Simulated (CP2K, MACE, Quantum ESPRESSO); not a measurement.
# Bulk modulus two ways: CdSe/MgSe superlattice along [111] (30 atoms), QE, PBE

The cell holds 30 atoms (9 Cd, 15 Se and 6 Mg). Recipe: zinc-blende lattice with in-plane constant 5.9835 Å; 3 periods of CdSe and 2 of MgSe along [111], 1 x 1 in-plane cells; the two parts stretched along z by 1.0267 and 0.9736; no plane holds both Cd and Mg; every coordinate displaced by a Gaussian of 0.07 Å. Then the atoms were relaxed with MACE MP-0b3 medium in the fixed cell.

Calculated with Quantum ESPRESSO 7.5: PBE; plane waves, SSSP efficiency, 60/480 Ry; k-points 2×2×1. The cell is scaled evenly by ±3 % in volume, with fractional positions held.

| volume (Å³/atom) | energy less the middle row's (meV/atom) | pressure (GPa) |
| --- | --- | --- |
| 26.116 | 30.006 | 6.941 |
| 26.924 | 0.000 | 4.956 |
| 27.732 | -20.489 | 3.204 |

Task: Find the bulk modulus at the middle volume from the pressures and from the energies, and check the printed pressure against the slope of the energy (1 meV/Å³ = 0.16022 GPa).

Worked:

The step is h = 0.8077 Å³. From pressures: B = −V dP/dV = 26.924 × (6.941 − (3.204)) / (2 × 0.8077) = 62.3 GPa.

From energies: B = V d²E/dV² = 26.924 × (30.006 + (-20.489)) / 0.8077² = 392.7 meV/Å³ = 62.9 GPa.

Slope: P = −dE/dV = −(-20.489 − (30.006)) / (2 × 0.8077) = 31.3 meV/Å³ = 5.01 GPa, against 4.96 GPa printed.

The two moduli agree within 1 %.

A central difference over ±3 % overstates P by about B(1 + B′)(0.03)²/6, some 0.05 GPa for B′ = 4.

Limits: three points, a static cell at zero temperature, the cell shape held; the modulus is that at 5.0 GPa, not at zero pressure.

Wall times in the study that this comes from, which may hold more runs than are used here (Mg2Cd3Se5, 30 atoms), on shared hosts:

| program | run | level | k-mesh | hardware | runs | wall time |
| --- | --- | --- | --- | --- | --- | --- |
| Quantum ESPRESSO's pw.x | SCF | PBE | 2×2×1 | 4 MPI ranks of Arm Neoverse V2 | 3 | 17 to 18 min each |

[Hosts, paths, dates, database ids (printed as entryN), source tags and the programs' standing remarks are cut or masked in the printed files.]
